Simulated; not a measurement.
# From PBEsol to G0W0: TeWSe (2H monolayer (Janus)), part 2 of 2

How far does one-shot GW move the PBEsol gap of TeWSe (2H monolayer (Janus))?

PBEsol, then G0W0 on it, plane waves, PAW. Known limits of the many-body steps: not at the basis limit; coarse mesh for a sheet; no spin-orbit coupling.

So far. Step 2 (The PBEsol band structure): The gap is indirect, with the least direct gap 0.000 eV higher. Step 3 (The quasiparticle correction): The gap on the mesh goes from 1.50 eV to 2.09 eV, a correction of +0.59 eV, though a band edge has moved to another state.

## Step 3: The quasiparticle correction (continued)

Level of this step: G0W0 on PBEsol, plane waves, PAW; PAW set soft_1.

Limits: finite bands, cutoff and mesh; coarse mesh for a sheet; no spin-orbit coupling. v1 is the top filled band, c1 the lowest empty one. The levels before and after the correction (eV, zero at the valence-band top of each column):

```csv
,conduction bottom,valence top
Kohn-Sham,1.50,0.00
G0W0,2.09,0.00
```

```csv
,level,occupation,energy (eV)
Kohn-Sham,(0.167 0.167 0) v2,2,-1.285
Kohn-Sham,(0.167 0.167 0) v1,2,-0.472
Kohn-Sham,(0.167 0.167 0) c1,0,1.519
Kohn-Sham,(0.167 0.167 0) c2,0,2.339
Kohn-Sham,(0.333 0.333 0) v2,2,-2.056
Kohn-Sham,(0.333 0.333 0) v1,2,0.000
Kohn-Sham,(0.333 0.333 0) c1,0,1.497
Kohn-Sham,(0.333 0.333 0) c2,0,2.434
G0W0,(0.167 0.167 0) v2,2,-1.553
G0W0,(0.167 0.167 0) v1,2,-0.532
G0W0,(0.167 0.167 0) c1,0,2.087
G0W0,(0.167 0.167 0) c2,0,2.966
G0W0,(0.333 0.333 0) v2,2,-2.304
G0W0,(0.333 0.333 0) v1,2,0.000
G0W0,(0.333 0.333 0) c1,0,2.157
G0W0,(0.333 0.333 0) c2,0,3.062
```

The parts of the quasiparticle energy at the two band edges (eV; QP = start + Σx + Σc − Vxc):

```csv
run,edge,start,Σx,Σc,Vxc,Z,QP
G0W0,valence top,-4.99,-17.81,0.26,-17.41,0.72,-5.13
G0W0,conduction bottom,-3.47,-12.87,-3.45,-16.76,0.73,-3.04
```

 Where G0W0 reorders the edges (G0W0), the two states listed lie further apart at the start than the starting gap.

## Step 4: What spin-orbit coupling does to the gap

Spin-orbit coupling can split or shift the edges; a non-collinear run measures by how much.

This step: DFT, PBEsol with spin-orbit coupling, plane waves, PAW; PAW set soft_1.

Input file input.yaml:

```yaml
crystal:
  lattice:
    - [3.3814410947, 0.0, 0.0]
    - [-1.6907205473, 2.9284138894, 0.0]
    - [0.0, 0.0, 30.2]
  atoms:
    - { symbol: W, position: [0.3333333333, 0.6666666667, 0.5041438532] }
    - { symbol: Se, position: [0.6666666667, 0.3333333333, 0.5577226774] }
    - { symbol: Te, position: [0.6666666667, 0.3333333333, 0.4422773226] }
  periodic: [true, true, false]
kpoints:
  mp_grid: { grid: [9, 9, 1] }
  band_path:
    path:
      - [0, 0, 0]
      - [0.5, 0, 0]
      - [0.3333333333333, 0.3333333333333, 0]
      - [0, 0, 0]
    npoints: 10
hamiltonian:
  xc: pbesol
  pseudopotentials: { kind: paw_fr, paw: { folder: soft_1 }, xc_functional: pbe }
scf:
  occupations: { method: fixed }
  n_extra_bands: 10
magnetization:
  noncollinear: true
  spin_orbit: true
output:
  eigenvalues: true
```

On the command line:

```console
$ dft run input.yaml --threads 4 --pin off --max-ram 17510MiB --backend cpu --events-out ev --progress --plain --runs-dir out
```

Numbers of over 12 decimals in the logs are rounded to 6 here.

Log:

```text
[...]
non-collinear run that drives no moment, with spin-orbit: no starting moment large enough to seed its density (crystal.atoms[].spin), no starting occupations that ask for one, no magnetisation constraint and no magnetic field, so the semilocal B_xc is pinned to zero
Crystal: 3 atoms, lattice volume = 299.048 Å³
Basis set: ecut = 420 eV, 5885 PW (Γ)
Bands: 56, of which v1, the nominal top of the filled ones, is band 46 counted from 1 (45 counted from 0)
Symmetry: 6 space group operations + 6 with time reversal
[...]
k-points: 12 of 81 (time reversal used)
Projection manifold: j_resolved (fully-relativistic pseudo-atomic orbitals)
[...]
SCF iter   1: F=—  HF=-22611.666753 eV  |F-HF|=—  |Δ(HF+E_count)|=         —  Δρ=1.52e-2  dr2=2.42e0  dr2_m=0.00e0 (ungated)  ethr=3.10e-3  |M|=0.00e0 ∫|m|=0.00e0 μB  |m|>n=0.0e0 m-floor=0.0e0 τ_xc=0.0e0  β_m=0.30  ⟨swp⟩=8.1  Hψ=3560  notcnv=0  defer=67
[...]
spin=Noncollinear: Resta preconditioning applied to the charge; magnetization (m_x, m_y, m_z) channels mix plain (no charge-response kernel on spin).
SCF iter   2: F=—  HF=-22611.365574 eV  |F-HF|=—  |Δ(HF+E_count)|=   3.01e-1  Δρ=1.16e-2  dr2=8.97e-1  dr2_m=0.00e0 (ungated)  ethr=3.10e-3  |M|=0.00e0 ∫|m|=0.00e0 μB  |m|>n=0.0e0 m-floor=0.0e0 τ_xc=0.0e0  β_m=0.31  ⟨swp⟩=4.8  Hψ=1225  notcnv=0  defer=71
[...]
SCF iter  10: F=-22611.212881 eV  HF=-22611.212881 eV  |F-HF|=1.46e-8  |Δ(HF+E_count)|=   2.80e-7  Δρ=1.95e-6  dr2=1.25e-8  dr2_m=0.00e0 (ungated)  ethr=2.17e-10  |M|=0.00e0 ∫|m|=0.00e0 μB  |m|>n=0.0e0 m-floor=0.0e0 τ_xc=0.0e0  ⟨swp⟩=26.2  Hψ=5070  notcnv=0
SCF 1 converged in 10 iterations: F = -22611.212881 eV  dr2 = 1.25e-8
[...]
SCF converged after 10 iterations
Magnetization: |M| = 0.0000 μB,  M = (+0.0000, +0.0000, +0.0000) μB
Absolute magnetization: 0.0000 μB (∫|m|)
  site 0: m = (+0.0000, +0.0000, +0.0000) μB, |m| = 0.0000 μB  (R = 1.05 Å)
  site 1: m = (+0.0000, +0.0000, +0.0000) μB, |m| = 0.0000 μB  (R = 1.05 Å)
  site 2: m = (+0.0000, +0.0000, +0.0000) μB, |m| = 0.0000 μB  (R = 1.11 Å)
Free energy (F): -22611.212881 eV
[...]
Internal energy: -22611.212881 eV  (E = F + TS)
E sigma→0 (E₀):  -22611.212881 eV
Fermi energy:    -4.749293 eV
[...]
--- Band table (eV; the first three rows and the last of 12) ---
  k-point 0: bands = [... 42 lower, -5.5980, -5.5980, -5.1480, -5.1480, -2.1106 (-2.1105°), -2.1106 (-2.1105°), -1.8644 (-1.8644°), -1.8644 (-1.8644°), ... 6 higher]
  k-point 1: bands = [... 42 lower, -5.8144, -5.8054, -5.2726, -5.1390, -2.4857, -2.3570, -2.1627, -2.0958 (-2.0958°), ... 6 higher]
  k-point 2: bands = [... 42 lower, -6.0979, -5.9851, -5.6275, -5.5509, -3.1938, -3.0679, -2.4673, -2.3823, ... 6 higher]
  k-point 11: bands = [... 42 lower, -7.1025, -7.0268, -5.1927, -4.7493, -3.5380, -3.4897, -2.5226, -2.5122, ... 6 higher]
  ° read free of the cell's end (the report's vacuum.weakly_bound_levels)
```

Elapsed: 43 s, on 4 threads of Arm Neoverse V1, shared host; peak memory 1.6 GiB.

This step gave:

| Property | Result |
| --- | --- |
| filled bands | 46 |
| gap | 1.163 eV |
| valence top at | K |
| conduction bottom at | k = (0.200, 0.200, 0.000) |
| least direct gap | 1.211 eV |
| cell height | 30.20 Å |
| thickness between outer atoms | 3.486 Å |
| ionisation potential (top face) | 5.089 eV |
| electron affinity (top face) | 3.926 eV |

The gap stands −0.33 eV against PBEsol.

With spin-orbit coupling the PBEsol gap goes from 1.496 eV to 1.163 eV, a change of −0.334 eV, read at the same corners and edge points and on the mesh. G0W0 puts an edge on another state, which the coupling shifts by another amount, so no sum is formed.

## Step 5: What came out

| Quantity | Value |
| --- | --- |
| PBEsol gap | 1.50 eV, indirect (only 0 meV under the direct gap) |
| G0W0 gap on the mesh | 2.09 eV, from k = (0.333, 0.333, 0.000) to k = (0.167, 0.167, 0.000) |
| GW settings | 6×6×1 mesh, 579 empty bands, screening to 90 eV, PAW set soft_1 files |
| known limits | not at the basis limit; coarse mesh for a sheet; no spin-orbit coupling |

**Reading.** The correction moves the gap on the mesh from 1.50 eV to 2.09 eV (+0.59 eV). The two states that bound the G0W0 gap shift by −0.14 and +0.43 eV on the run's own scale; in a sheet such absolute shifts are far from their band limit. G0W0 reorders the edges: its gap runs from (0.333, 0.333, 0.000) to (0.167, 0.167, 0.000), states that lie 1.52 eV apart in PBEsol. Like for like they move by +0.57 eV; the correction varies over the zone, so a rigid shift is only rough here. Z is 0.72 and 0.73 at the edges, as usual for well-defined quasiparticles. The GW step took 8.9 min, about 101 times the 5.3 s of the PBEsol step. The run is at finite bands, cutoff and mesh; with a second rung (292 bands and 54 eV gave 2.07 eV, 602 bands and 90 eV 2.09 eV), a line in one over the bands estimates the limit at 2.10 eV on this mesh. The mesh in the plane is coarse for a sheet; gap and any exciton binding can still move on denser ones. The many-body steps are scalar-relativistic: spin-orbit coupling is not in them.

[Paths, hosts, dates, memory and timing lines, banners, echoed tables and standing remarks are left out of the program output.]

[Logs are printed without paths, hosts, clocks, repeated set-up lines and the standing remarks that a program may print on its own settings, such as how far it seeks lower states.]

[Runs of the session that timed out or met a known fault of the program may be left out.]

[Cells called generated may have been cut or substituted from an entry of the Crystallography Open Database or the Materials Project.]

[Hosts, paths, dates, database ids (printed as entryN), source tags and the programs' standing remarks are cut or masked in the printed files.]
